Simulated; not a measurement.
# HfInPd in the AlB2 type: electron–phonon coupling and resistivity

Aim: how strongly do electrons couple to phonons in HfInPd in the AlB2 type, and what resistivity does that give?

Main program and level: unnamed code; DFT PBE, scalar-relativistic, plane waves, PAW; PAW set soft_1.

The structure was built from a prototype and need not be the compound's stable phase.

### 1. Set-up

The structure is hexagonal, space group P-6m2 (No. 187). Conventional cell: a = 4.113 Å, b = 4.113 Å, c = 4.318 Å, α = 90.00°, β = 90.00°, γ = 120.00°. Nearest to Hf lie 6 In at 3.21 Å and 6 Pd at 3.21 Å. Nearest to In lie 3 Pd at 2.37 Å and 6 Hf at 3.21 Å. Nearest to Pd lie 3 In at 2.37 Å and 6 Hf at 3.21 Å. Farther neighbours are not listed.

### 2. Rough relaxation

Large forces or a large pressure at the start call for a first relaxation with loose thresholds.

File input.yaml:

```yaml
crystal:
  lattice:
    - [4.11285, 0.0, 0.0]
    - [-2.05643, 3.56183, 0.0]
    - [0.0, 0.0, 4.31849]
  atoms:
    - { symbol: Hf, position: [0.0, 0.0, 0.0] }
    - { symbol: In, position: [0.33333333, 0.66666667, 0.5] }
    - { symbol: Pd, position: [0.66666667, 0.33333333, 0.5] }
kpoints:
  mp_grid: { grid: [6, 6, 6] }
hamiltonian:
  xc: pbe
  pseudopotentials: { kind: paw, paw: { folder: soft_1 } }
scf:
  occupations: { method: gaussian, width: 0.1 }
output:
  forces: true
  stress: true
  eigenvalues: true
relax:
  adjacent_minimum: "off"
  f_tol: 0.05
  max_steps: 80
  cell: { stress_tol: 0.5 }
```

Command:

```
$ dft run input.yaml --threads 4 --pin off --max-ram 12288MiB --backend cpu --events-out ev --progress --plain --runs-dir out
```

Numbers of over 12 decimals in the logs are rounded to 6 here.

What it wrote:

```text
The last accepted step is kept in <dir> (removed where the run ends without a failure and the disk answers)
Engine: dft, aarch64-unknown-linux-gnu
Pseudopotentials: kind: paw
Pseudopotential: Hf, paw, valence charge 26, recommended cutoff 420 eV (normal), soft_1/Hf.paw
Pseudopotential: In, paw, valence charge 13, recommended cutoff 420 eV (normal), soft_1/In.paw
Pseudopotential: Pd, paw, valence charge 18, recommended cutoff 420 eV (normal), soft_1/Pd.paw
Functional definition: PBE
  parameter kappa = 0.804
  parameter beta = 0.066725
  exchange = pbe_x(kappa = kappa, mu = beta*pi^2/3)
  correlation = pbe_c(beta = beta)
Crystal: 3 atoms, lattice volume = 63.263 Å³
Basis set: ecut = 420 eV, 1203 PW (Γ), exchange–correlation on 60×60×60 points (8 copies of the dense FFT grid, shifted against one another)
Bands: 35, of which v1, the nominal top of the filled ones, is band 29 counted from 1 (28 counted from 0)
Symmetry: 12 space group operations
Space group: P-6m2 (ITA 187), of the structure as read, at distance tolerance 4.0e-5 Å
k-points: 28 of 216 (time reversal used)
Non-local potential: Hf, projectors of the file, l = 0: 3, l = 1: 2, l = 2: 2, l = 3: 3
Non-local potential: In, projectors of the file, l = 0: 2, l = 1: 2, l = 2: 2, l = 3: 1
Non-local potential: Pd, projectors of the file, l = 0: 2, l = 1: 2, l = 2: 2, l = 3: 1
PAW form: soft (Blöchl's): semilocal exchange-correlation on the pseudo side does not see the compensation charge
PAW one-centre angular grid: Hf, 590 points (default); XC on 64 Gauss nodes
PAW one-centre angular grid: In, 590 points (default); XC on 64 Gauss nodes
PAW one-centre angular grid: Pd, 590 points (default); XC on 64 Gauss nodes
Initial density: superposition of atomic densities (chi_scale 0.1, normalization cell, long waves kept (reshape's long-wave potential 0.00 eV rms))
Initial wavefunctions: pseudopotential atomic-orbital guess
Functional: x = pbe(κ = 0.804, μ = 0.219515), c = pbe(β = 0.066725)
SCF iter   1: F=—  HF=-28310.712934 eV  |F-HF|=—  |Δ(HF+E_count)|=         —  Δρ=4.69e-1  dr2=2.98e2  ethr=3.10e-3  ⟨swp⟩=5.6  Hψ=3451  notcnv=0
preconditioner: auto → Kerker (q_TF=auto, 2.681 Å⁻¹)  [metal: Δε(μ)=0.006 eV  Ē_g=13.219 eV  σ=0.100 eV  W_gap=0.03  n_scr=20 (ndim 8)  ℏωp=29.9 eV  f_vac=0.000  D(μ)=7.34/eV (n_scr^D=96)]
SCF iter   2: F=—  HF=-28296.663463 eV  |F-HF|=—  |Δ(HF+E_count)|=    1.40e1  Δρ=2.13e-1  dr2=6.18e1  ethr=3.10e-3  ⟨swp⟩=3.0  Hψ=2257  notcnv=0  defer=42
SCF iter   3: F=—  HF=-28292.944468 eV  |F-HF|=—  |Δ(HF+E_count)|=    3.72e0  Δρ=5.24e-2  dr2=4.84e0  ethr=3.10e-3  ⟨swp⟩=3.1  Hψ=2069  notcnv=0  defer=42
SCF iter   4: F=—  HF=-28292.501253 eV  |F-HF|=—  |Δ(HF+E_count)|=   4.43e-1  Δρ=3.47e-2  dr2=2.09e0  ethr=3.10e-3  ⟨swp⟩=2.2  Hψ=1908  notcnv=0  defer=43
SCF iter   5: F=—  HF=-28292.261149 eV  |F-HF|=—  |Δ(HF+E_count)|=   2.40e-1  Δρ=1.77e-2  dr2=5.37e-1  ethr=3.10e-3  ⟨swp⟩=2.4  Hψ=1389  notcnv=0  defer=43
SCF iter   6: F=—  HF=-28292.179174 eV  |F-HF|=—  |Δ(HF+E_count)|=   8.20e-2  Δρ=9.60e-3  dr2=1.63e-1  ethr=9.42e-4  ⟨swp⟩=2.1  Hψ=1694  notcnv=0  defer=42
SCF iter   7: F=—  HF=-28292.149406 eV  |F-HF|=—  |Δ(HF+E_count)|=   2.98e-2  Δρ=1.74e-3  dr2=4.45e-3  ethr=2.86e-4  ⟨swp⟩=2.0  Hψ=1195  notcnv=0  defer=42
SCF iter   8: F=—  HF=-28292.149199 eV  |F-HF|=—  |Δ(HF+E_count)|=   2.07e-4  Δρ=7.97e-4  dr2=1.03e-3  ethr=7.80e-6  ⟨swp⟩=1.8  Hψ=1193  notcnv=0  defer=42
SCF iter   9: F=—  HF=-28292.148986 eV  |F-HF|=—  |Δ(HF+E_count)|=   2.13e-4  Δρ=2.21e-4  dr2=6.65e-5  ethr=1.81e-6  ⟨swp⟩=2.2  Hψ=1293  notcnv=0  defer=42
SCF iter  10: F=—  HF=-28292.148993 eV  |F-HF|=—  |Δ(HF+E_count)|=   6.91e-6  Δρ=4.66e-5  dr2=2.07e-6  ethr=1.17e-7  ⟨swp⟩=2.1  Hψ=1582  notcnv=0  defer=42
SCF iter  11: F=—  HF=-28292.148993 eV  |F-HF|=—  |Δ(HF+E_count)|=   5.99e-7  Δρ=2.20e-5  dr2=5.09e-7  ethr=3.63e-9  ⟨swp⟩=2.0  Hψ=1699  notcnv=0  defer=42
SCF iter  12: F=-28292.148992 eV  HF=-28292.148992 eV  |F-HF|=4.22e-8  |Δ(HF+E_count)|=   5.25e-8  Δρ=5.70e-6  dr2=2.65e-8  ethr=1.75e-10  ⟨swp⟩=9.6  Hψ=4761  notcnv=0
SCF 1 converged in 12 iterations: F = -28292.148992 eV  dr2 = 2.65e-8
  greatest PAW one-centre occupation: 1.000 electrons in one spin orbital (limit 2), on the Pd atom at site 2 (counted from 0), in its partial waves of l = 0
relax step   1: F+E_penalty+E_count = -28292.14899243 eV  Δ(F+E_penalty+E_count) = +0.000e0 eV  max|allowed force component| = 2.837e-16 eV/Å  Δτ_max = 0.0000 Å  P = +10.489 GPa  Ω = 63.263 Å³  (12 SCF iters, dr2 threshold 1.00e-7 eV, accepted)
Crystal: 3 atoms, lattice volume = 66.161 Å³
Basis set: ecut = 420 eV, 1279 PW (Γ), exchange–correlation on 60×60×60 points (8 copies of the dense FFT grid, shifted against one another)
Initial density: handed on by an earlier stage of this run
Initial wavefunctions: those handed on with the density
iter 1 solved again at ethr=2.38e-4 eV; its pass at ethr=3.10e-3 eV (dr2=1.36e-1 eV) is discarded
SCF iter   1: F=—  HF=-28292.918741 eV  |F-HF|=—  |Δ(HF+E_count)|=         —  Δρ=1.05e-2  dr2=1.37e-1  ethr=2.38e-4  ⟨swp⟩=1.9  Hψ=6261  notcnv=0
preconditioner: auto → Kerker (q_TF=auto, 2.661 Å⁻¹)  [metal: Δε(μ)=0.040 eV  Ē_g=12.136 eV  σ=0.100 eV  W_gap=0.22  n_scr=20 (ndim 8)  ℏωp=29.2 eV  f_vac=0.000  D(μ)=4.25/eV (n_scr^D=46)]
SCF iter   2: F=—  HF=-28292.897511 eV  |F-HF|=—  |Δ(HF+E_count)|=   2.12e-2  Δρ=5.58e-3  dr2=2.46e-2  ethr=2.38e-4  ⟨swp⟩=2.1  Hψ=1226  notcnv=0
SCF iter   3: F=—  HF=-28292.893048 eV  |F-HF|=—  |Δ(HF+E_count)|=   4.46e-3  Δρ=2.76e-3  dr2=6.77e-3  ethr=4.32e-5  ⟨swp⟩=2.0  Hψ=1392  notcnv=0
SCF iter   4: F=—  HF=-28292.892553 eV  |F-HF|=—  |Δ(HF+E_count)|=   4.95e-4  Δρ=1.24e-3  dr2=1.01e-3  ethr=1.19e-5  ⟨swp⟩=2.2  Hψ=1881  notcnv=0
SCF iter   5: F=—  HF=-28292.891842 eV  |F-HF|=—  |Δ(HF+E_count)|=   7.11e-4  Δρ=5.56e-4  dr2=2.30e-4  ethr=1.77e-6  ⟨swp⟩=3.0  Hψ=2114  notcnv=0
SCF iter   6: F=—  HF=-28292.891804 eV  |F-HF|=—  |Δ(HF+E_count)|=   3.77e-5  Δρ=2.40e-4  dr2=5.37e-5  ethr=4.04e-7  ⟨swp⟩=2.0  Hψ=1767  notcnv=0  defer=1
SCF iter   7: F=—  HF=-28292.891794 eV  |F-HF|=—  |Δ(HF+E_count)|=   9.86e-6  Δρ=8.60e-5  dr2=5.00e-6  ethr=9.43e-8  ⟨swp⟩=2.1  Hψ=1762  notcnv=0  defer=1
SCF iter   8: F=-28292.891794 eV  HF=-28292.891794 eV  |F-HF|=3.08e-8  |Δ(HF+E_count)|=   8.62e-7  Δρ=1.44e-5  dr2=1.55e-7  ethr=5.26e-10  ⟨swp⟩=7.4  Hψ=6638  notcnv=0
SCF 2 converged in 8 iterations: F = -28292.891794 eV  dr2 = 1.55e-7
  greatest PAW one-centre occupation: 0.999 electrons in one spin orbital (limit 2), on the Pd atom at site 2 (counted from 0), in its partial waves of l = 0
[...]
SCF 3 converged in 8 iterations: F = -28293.290755 eV  dr2 = 9.31e-8
relax step   3: F+E_penalty+E_count = -28293.29075509 eV  Δ(F+E_penalty+E_count) = -3.990e-1 eV  max|allowed force component| = 8.327e-17 eV/Å  Δτ_max = 0.0000 Å  P = -1.489 GPa  Ω = 64.828 Å³  energy of the carried Pulay correction = -4.157e-4 eV  (8 SCF iters, dr2 threshold 3.00e-7 eV, accepted)
[... from here on, the SCF cycles and remarks between the steps are left out ...]
relax step   4: F+E_penalty+E_count = -28293.66000549 eV  Δ(F+E_penalty+E_count) = -3.693e-1 eV  max|allowed force component| = 1.079e-16 eV/Å  Δτ_max = 0.0000 Å  P = -1.333 GPa  Ω = 62.896 Å³  energy of the carried Pulay correction = +9.190e-5 eV  (9 SCF iters, dr2 threshold 3.00e-7 eV, accepted)
relax step   5: F+E_penalty+E_count = -28293.97589710 eV  Δ(F+E_penalty+E_count) = -3.159e-1 eV  max|allowed force component| = 8.172e-17 eV/Å  Δτ_max = 0.0000 Å  P = -0.304 GPa  Ω = 60.781 Å³  energy of the carried Pulay correction = +6.656e-4 eV  (8 SCF iters, dr2 threshold 3.00e-7 eV, accepted)
relax step   6: F+E_penalty+E_count = -28294.14571311 eV  Δ(F+E_penalty+E_count) = -1.698e-1 eV  max|allowed force component| = 6.168e-17 eV/Å  Δτ_max = 0.0000 Å  P = +1.310 GPa  Ω = 58.733 Å³  energy of the carried Pulay correction = +1.240e-3 eV  (9 SCF iters, dr2 threshold 3.00e-7 eV, accepted)
relax step   7: F+E_penalty+E_count = -28294.17633247 eV  Δ(F+E_penalty+E_count) = -3.062e-2 eV  max|allowed force component| = 1.156e-16 eV/Å  Δτ_max = 0.0000 Å  P = +0.855 GPa  Ω = 58.349 Å³  energy of the carried Pulay correction = +1.349e-3 eV  (8 SCF iters, dr2 threshold 3.00e-7 eV, accepted)
relax step   8: F+E_penalty+E_count = -28294.17866760 eV  Δ(F+E_penalty+E_count) = -2.335e-3 eV  max|allowed force component| = 1.527e-16 eV/Å  Δτ_max = 0.0000 Å  P = -0.922 GPa  Ω = 58.981 Å³  energy of the carried Pulay correction = +1.168e-3 eV  (8 SCF iters, dr2 threshold 3.00e-7 eV, accepted)
relax step   9: F+E_penalty+E_count = -28294.18132436 eV  Δ(F+E_penalty+E_count) = -2.657e-3 eV  max|allowed force component| = 1.850e-17 eV/Å  Δτ_max = 0.0000 Å  P = -0.201 GPa  Ω = 58.484 Å³  energy of the carried Pulay correction = +1.310e-3 eV  (7 SCF iters, dr2 threshold 3.00e-7 eV, accepted)
relax step  10: F+E_penalty+E_count = -28294.18211564 eV  Δ(F+E_penalty+E_count) = -7.913e-4 eV  max|allowed force component| = 1.303e-16 eV/Å  Δτ_max = 0.0000 Å  P = +0.197 GPa  Ω = 58.084 Å³  energy of the carried Pulay correction = +1.425e-3 eV  (9 SCF iters, accepted)
relax step  11: F+E_penalty+E_count = -28294.19019957 eV  Δ(F+E_penalty+E_count) = -8.084e-3 eV  max|allowed force component| = 1.349e-16 eV/Å  Δτ_max = 0.0000 Å  P = +0.523 GPa  Ω = 58.084 Å³  stress off target by 6.70e-1 GPa  SCF on the basis re-selected at this cell (its energy is not comparable with the rows above)  (6 SCF iters)
relax step  12: F+E_penalty+E_count = -28294.19074193 eV  Δ(F+E_penalty+E_count) = -5.424e-4 eV  max|allowed force component| = 1.010e-16 eV/Å  Δτ_max = 0.0000 Å  P = +0.197 GPa  Ω = 58.179 Å³  energy of the carried Pulay correction = -2.861e-5 eV  (6 SCF iters, dr2 threshold 3.00e-7 eV, accepted)
iter 1 solved again at ethr=1.08e-8 eV; its pass at ethr=3.10e-3 eV (dr2=6.14e-6 eV) is discarded
SCF iter   1: F=—  HF=-28294.190748 eV  |F-HF|=—  |Δ(HF+E_count)|=         —  Δρ=7.83e-5  dr2=9.35e-8  ethr=1.08e-8  ⟨swp⟩=3.8  Hψ=6501  notcnv=0
preconditioner: auto → Kerker (q_TF=auto, 2.719 Å⁻¹)  [metal: Δε(μ)=0.016 eV  Ē_g=15.379 eV  σ=0.100 eV  W_gap=0.09  n_scr=26 (ndim 8)  ℏωp=33.4 eV  f_vac=0.000  D(μ)=4.05/eV (n_scr^D=44)]
SCF iter   2: F=—  HF=-28294.190759 eV  |F-HF|=—  |Δ(HF+E_count)|=   1.11e-5  Δρ=3.99e-5  dr2=2.87e-8  ethr=1.64e-10  ⟨swp⟩=2.1  Hψ=1488  notcnv=0
SCF iter   3: F=—  HF=-28294.190762 eV  |F-HF|=—  |Δ(HF+E_count)|=   2.75e-6  Δρ=3.68e-6  dr2=1.72e-9  ethr=5.04e-11  ⟨swp⟩=2.0  Hψ=1260  notcnv=0
iter 4 did not close the SCF: its close was put off for the readings that it lacked (scf_convergence_deferred on its scf_iter line)
SCF iter   4: F=-28294.190762 eV  HF=-28294.190762 eV  |F-HF|=2.06e-9  |Δ(HF+E_count)|=   1.32e-8  Δρ=1.53e-6  dr2=7.01e-10  ethr=3.02e-12  ⟨swp⟩=2.6  Hψ=1765  notcnv=0
iter 5 did not close the SCF: its close was put off for the readings that it lacked (scf_convergence_deferred on its scf_iter line)
SCF iter   5: F=-28294.190762 eV  HF=-28294.190762 eV  |F-HF|=4.00e-11  |Δ(HF+E_count)|=   2.22e-9  Δρ=4.24e-7  dr2=9.30e-11  ethr=1.23e-12  ⟨swp⟩=2.6  Hψ=1611  notcnv=0
SCF iter   6: F=-28294.190762 eV  HF=-28294.190762 eV  |F-HF|=7.28e-12  |Δ(HF+E_count)|=  8.37e-11  Δρ=7.60e-8  dr2=3.40e-12  ethr=1.00e-12  ⟨swp⟩=2.3  Hψ=2893  notcnv=0
SCF 13 converged in 6 iterations: F = -28294.190762 eV  dr2 = 3.40e-12
relax step  13: F+E_penalty+E_count = -28294.19076155 eV  Δ(F+E_penalty+E_count) = -1.963e-5 eV  max|allowed force component| = 8.404e-17 eV/Å  Δτ_max = 0.0000 Å  P = +0.197 GPa  Ω = 58.179 Å³  stress off target by 2.15e-1 GPa  SCF on the basis re-selected at this cell (its energy is not comparable with the rows above)  (6 SCF iters)
basis re-selected at this cell: Δ(F+E_penalty+E_count) = -1.963e-5 eV, ΔP = -0.000 GPa vs the last step (what re-selecting the basis moved, of the pressure what is left beyond the Pulay correction that the steps carried, after the strain that the cell walked since its last selection, with what the two solves' SCF thresholds leave and, on support functions, any second-order correction that the steps lacked; it is no m [...]
SCF converged after 6 iterations
Free energy (F): -28294.190762 eV
Harris-Foulkes:  -28294.190762 eV  (|F-HF|=7.28e-12)
Internal energy: -28294.170518 eV  (E = F + TS)
E sigma→0 (E₀):  -28294.180640 eV
Entropy (-TS):   -0.020244 eV (-6.748 meV/atom)
Fermi energy:    16.860046 eV
--- Per-component energies (eV) ---
  E_band       = -189.457640
  E_kinetic    = 1074.962878
  E_local      = -9561.115156  (includes V_loc(G=0)·N_el)
  E_nonlocal   = 754.098212
  E_hartree    = 4411.101885
  E_xc         = -548.708973
  E_vxc        = -520.472822  (∫ρ·V_xc dr)
  E_paw        = -15715.326304  (= ΣΔE_a)
  E_vpaw       = -759.135027  (= ΣTr[D̂ρ^β])
  E_aug_tail   = 0.000458  (compensation charges beyond the density's cutoff)
  E_ewald      = -8709.183518
  E_smearing   = -0.020244  (= −TS)
  E_closure    = -0.000000  (closes the sum)
  Σ components = -28294.190762   (vs F -28294.190762, Δ=0.00e0)
--- Forces (eV/Å), atoms counted from 1 ---
  atom   1  Hf    -0.00000000     0.00000000     0.00000000
  atom   2  In    -0.00000000     0.00000000     0.00000000
  atom   3  Pd     0.00000000    -0.00000000    -0.00000000
  max |Σ_I F_I| component: 8.10e-17 eV/Å
--- Stress (GPa, compression-positive) ---
        0.215115      -0.000000       0.000000
       -0.000000       0.215115       0.000000
        0.000000       0.000000       0.161356
  P = ⅓ Tr σ = 0.1972 GPa (1.972 kbar)
--- Band table (eV; the first three rows and the last of 28) ---
  k-point 0: bands = [... 25 lower, 14.6010, 15.7417, 15.7418, 15.7418, 19.6244, 20.5985, 20.5985, 21.2192, ... 2 higher]
  k-point 1: bands = [... 25 lower, 14.1328, 16.4458, 16.4458, 16.5619, 19.1632, 19.1632, 19.7837, 21.3014, ... 2 higher]
  k-point 2: bands = [... 25 lower, 13.7967, 16.8506, 17.7658, 17.7658, 18.1681, 18.1681, 20.1199, 20.9521, ... 2 higher]
  k-point 27: bands = [... 25 lower, 14.0745, 15.4910, 16.3897, 16.7596, 16.9275, 19.1714, 20.2779, 20.8996, ... 2 higher]
--- Relaxed structure (11 steps of the walk, 11 accepted, 2 SCFs on fresh bases) ---
  F+E_penalty+E_count = -28294.19076155 eV   max|allowed force component| = 8.404e-17 eV/Å   (the final SCF, on the basis selected at the relaxed cell)
  cell:  # Å, volume = 58.1791 Å³
    - [4.671129, 3.278600673385138e-6, -1.151489785677357e-17]
    - [-2.335567, 4.045315, 5.75745592773154e-18]
    - [-1.2090640132488881e-17, 0, 3.078879]
  atoms:
    - { symbol: Hf, position: [0, 0, 0] }
    - { symbol: In, position: [0.333333, 0.666667, 0.500000] }
    - { symbol: Pd, position: [0.666667, 0.333333, 0.500000] }
```

Run time: 26 s. Hardware: 4 threads of Arm Neoverse V2, shared host; peak memory 0.46 GiB; 97 s of CPU time.

Step by step:

```tsv
step	energy less that of the first step (eV)	largest force component (eV/Å)	pressure (GPa)	volume (Å³)
1	0.0000	0.0000	10.49	63.26
2	-0.7428	0.0000	-0.32	66.16
3	-1.1418	0.0000	-1.49	64.83
4	-1.5110	0.0000	-1.33	62.90
5	-1.8269	0.0000	-0.30	60.78
6	-1.9967	0.0000	1.31	58.73
7	-2.0273	0.0000	0.86	58.35
8	-2.0297	0.0000	-0.92	58.98
9	-2.0323	0.0000	-0.20	58.48
10	-2.0331	0.0000	0.20	58.08
11*	-2.0412	0.0000	0.52	58.08
12	-2.0418	0.0000	0.20	58.18
13*	-2.0418	0.0000	0.20	58.18
```

Relaxation steps marked * repeat the geometry before them on a plane-wave basis chosen anew for their cell, so energy and pressure can jump there.

The run keeps the 12 symmetry operations that it works with, so distortions that break them were not tested.

```tsv
cell as run	before	after	change
a (Å)	4.113	4.671	+13.6 %
b (Å)	4.113	4.671	+13.6 %
c (Å)	4.318	3.079	-28.7 %
volume (Å³/atom)	21.09	19.39	-8.0 %
```

Final coordinates:

```xyz
3
Lattice="4.6711 0.0000 0.0000 -2.3356 4.0453 0.0000 0.0000 0.0000 3.0789" Properties=species:S:1:pos:R:3 pbc="T T T"
Hf    0.0000    0.0000    0.0000
In    0.0000    2.6969    1.5394
Pd    2.3356    1.3484    1.5394
```

Numbers from this step:

```yaml
pressure: 0.1972 GPa
volume_per_atom: 19.39 Å³/atom
metallic_on_mesh: yes
gap_on_the_k_mesh: 0 eV
```

The largest force is now zero by symmetry and the largest stress component 0.22 GPa.

### 3. Relaxation

Lattice constant and positions set the bands and the force constants, so the cell is relaxed first.

input.yaml, the sections that differ from step 2:

```yaml
crystal:
  lattice:
    - [4.6711289874, 3.2786e-06, 0.0]
    - [-2.335567333, 4.0453147281, 0.0]
    - [0.0, 0.0, 3.0788787962]
  atoms:
    - { symbol: Hf, position: [0.0, 0.0, 0.0] }
    - { symbol: In, position: [0.3333333333, 0.6666666667, 0.5] }
    - { symbol: Pd, position: [0.6666666667, 0.3333333333, 0.5] }
kpoints:
  mp_grid: { grid: [9, 9, 10] }
relax:
  adjacent_minimum: "off"
  f_tol: 0.005
  max_steps: 80
  cell: { stress_tol: 0.05 }
# hamiltonian, scf, output: as in step 2
```

What it wrote:

```text
[the first part of the log is left out]
  E_vxc        = -520.597496  (∫ρ·V_xc dr)
  E_paw        = -15715.237857  (= ΣΔE_a)
  E_vpaw       = -759.007861  (= ΣTr[D̂ρ^β])
  E_aug_tail   = 0.000456  (compensation charges beyond the density's cutoff)
  E_ewald      = -8715.880448
  E_smearing   = -0.011220  (= −TS)
  E_closure    = 0.000000  (closes the sum)
  Σ components = -28294.279584   (vs F -28294.279584, Δ=0.00e0)
[...]
--- Stress (GPa, compression-positive) ---
        0.001520      -0.000000       0.000000
       -0.000000       0.001520       0.000000
        0.000000       0.000000      -0.002627
  P = ⅓ Tr σ = 0.0001 GPa (0.001 kbar)
--- Band table (eV; the first three rows and the last of 72) ---
[...]
--- Relaxed structure (4 steps of the walk, 4 accepted, 1 SCFs on fresh bases) ---
[...]
cell:  # Å, volume = 58.0280 Å³
    - [4.688039, 3.290439588977332e-6, 0.0]
    - [-2.344022, 4.059959, 0.0]
    - [0.0, 0.0, 3.048768]
  atoms:
    - { symbol: Hf, position: [0, 0, 0.0] }
    - { symbol: In, position: [0.333333, 0.666667, 0.5] }
    - { symbol: Pd, position: [0.666667, 0.333333, 0.5] }
```

The job ended after 22 s (4 threads; peak memory 0.52 GiB; 82 s of CPU time).

Relaxation path:

```tsv
step	energy less that of the first step (eV)	largest force component (eV/Å)	pressure (GPa)	volume (Å³)
1	0.0000	0.0000	-0.01	58.18
2	-0.0020	0.0000	0.19	57.92
3	-0.0020	0.0000	-0.22	58.13
4	-0.0021	0.0000	0.00	58.03
5	-0.0021	0.0000	0.00	58.03
```

The log counts 1 steps on a newly chosen plane-wave basis, not all of them marked here; energy and pressure can jump at such steps.

```tsv
conventional cell, symmetrised	before	after	change
a (Å)	4.671	4.688	+0.4 %
b (Å)	4.671	4.688	+0.4 %
c (Å)	3.079	3.049	-1.0 %
volume (Å³/atom)	19.39	19.34	-0.3 %
```

Final coordinates:

```xyz
3
Lattice="4.6880 0.0000 0.0000 -2.3440 4.0600 0.0000 0.0000 0.0000 3.0488" Properties=species:S:1:pos:R:3 pbc="T T T"
Hf    0.0000    0.0000    0.0000
In    0.0000    2.7066    1.5244
Pd    2.3440    1.3533    1.5244
```

Numbers from this step:

| Item | Value |
| --- | --- |
| pressure | 1.38e-4 GPa |
| volume per atom | 19.34 Å³/atom |

The largest force is now zero by symmetry and the largest stress component 0.0026 GPa.

(Continued in part 2 of 4.)

[Logs are printed without paths, hosts, clocks, repeated set-up lines and the standing remarks that a program may print on its own settings, such as how far it seeks lower states.]

[Hosts, paths, dates, database ids (printed as entryN), source tags and the programs' standing remarks are cut or masked in the printed files.]
